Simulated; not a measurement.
A series of runs on SnO2 (2H monolayer).

The cell holds 3 atoms: 1 Sn and 2 O. Its edges and angles: a = 3.063 Å, b = 3.063 Å, c = 28.100 Å, α = 90.0°, β = 90.0°, γ = 120.0°. Vacuum lies along c.

```xyz
3
Lattice="3.0634 0.0000 0.0000 -1.5317 2.6530 0.0000 0.0000 0.0000 28.1000" Properties=species:S:1:pos:R:3
Sn    0.0000    1.7686   14.0500
O     1.5317    0.8843   15.2710
O     1.5317    0.8843   12.8290
```

The structure was relaxed with PBEsol. The runs that relaxed it are not among those shown.

G0W0 on PBEsol, 6×6×1 mesh, PAW set soft_1 files, bands and screening cutoff raised together. Program: an electronic-structure code.

```csv
run,1000 / bands,G0W0 gap (eV)
"826 bands, 135 eV",1.211,2.564
"455 bands, 90 eV",2.198,2.496
"85 bands, 27 eV",11.76,2.834
```

**Question.** Fit the values against 1000 / bands by a straight line and predict the withheld run, 218 bands, 54 eV (1000 / bands = 4.587). How good is the prediction?

Least squares: the means are x = 5.058 and y = 2.631 eV; Σ(x − x̄)(y − ȳ) = 2.003 and Σ(x − x̄)² = 67.96, so the slope is 0.02948.

G0W0: 2.482 +0.0295 x eV, with an r.m.s. residual of 0.040 eV. It predicts 2.618 eV; the run gave 2.521 eV, a miss of −0.097 eV, 29 % of the range of the series. The form is too simple for this series.

With all rows in place the slope between neighbours lies between -0.06886 and +0.04354, so the series is no line and its intercept is not to be trusted.

Limits: not at the basis limit; coarse mesh for a sheet; no spin-orbit coupling.

[Paths, hosts, dates, memory and timing lines, banners, echoed tables and standing remarks are left out of the program output.]

Measured cost of this study's runs, whether or not they are used above (G0W0, PBEsol, SnO2, 3 atoms, k-mesh 6×6×1, cutoff 420 eV, contour deformation), all on 8 threads of Arm Neoverse V2, shared host:

| empty bands | screening cutoff | wall time |
| --- | --- | --- |
| 442 | 90 eV | 1.8 min |
| 205 | 54 eV | 20 s |
| 72 | 27 eV | 5.6 s |
| 813 | 135 eV | 7.5 min |

[Logs are printed without paths, hosts, clocks, repeated set-up lines and the standing remarks that a program may print on its own settings, such as how far it seeks lower states.]

[Runs of the session that timed out or met a known fault of the program may be left out.]

[Cells called generated may have been cut or substituted from an entry of the Crystallography Open Database or the Materials Project.]

[Hosts, paths, dates, database ids (printed as entryN), source tags and the programs' standing remarks are cut or masked in the printed files.]
